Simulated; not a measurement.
### Ta2N(OH)2 MXene monolayer in a perpendicular field

The cell holds 7 atoms: 2 H, 2 O, 2 Ta and 1 N. Cell: a = 3.242 Å, b = 3.242 Å, c = 24.637 Å, α = 90.0°, β = 90.0°, γ = 120.0°. Vacuum lies along c.

```xyz
7
Lattice="3.2424 0.0000 0.0000 -1.6212 2.8080 0.0000 0.0000 0.0000 24.6370" Properties=species:S:1:pos:R:3
H     0.0000    1.8720    9.0000
O     0.0000    1.8720    9.9832
Ta    1.6212    0.9360   11.2761
N     0.0000    0.0000   12.3185
Ta    0.0000    1.8720   13.3609
O     1.6212    0.9360   14.6538
H     1.6212    0.9360   15.6370
```

```
method                                     : plane-wave DFT, PBE-D3(BJ), built-in PAW (set soft_1); PAW set soft_1 (and 2 further levels or steps)
program                                    : unnamed code
settings of one run                        : cutoff 420 eV, 18×18×1 k-mesh, smearing width 0.02585 eV, 1 layers, stack Ta2N(OH)2 MXene monolayer, PAW set soft 1
cost                                       : 11 runs, 6.4 min in all on 4 threads of Arm Neoverse V1, shared host (the runs of this entry)
notes                                      : The program’s warnings: vacuum below Fermi and xc potential rough in thin density. The main runs have no spin polarisation; a magnetic state could lie lower and would change these results. The field series itself is without spin-orbit coupling. The MXene’s terminations sit over the metal atoms of its far layer; the site over carbon or nitrogen, which some compounds prefer, was not run.
gap without field                          : none
work function, upper face                  : 2.78 eV
equivalent conductor thickness, atoms held : 11.5 Å
```

The induced dipole equals that of a perfect conductor 11.51 Å thick, while the outer atoms lie 6.64 Å apart. There is no gap over 0.03 eV, with or without the field.

[Logs are printed without paths, hosts, clocks, repeated set-up lines and the standing remarks that a program may print on its own settings, such as how far it seeks lower states.]

[Hosts, paths, dates, database ids (printed as entryN), source tags and the programs' standing remarks are cut or masked in the printed files.]

[Maps of the electrostatic potential energy from the program leave out the sawtooth potential of an applied field or a dipole correction, so their vacuum need not be flat; planar profiles and work functions include it.]
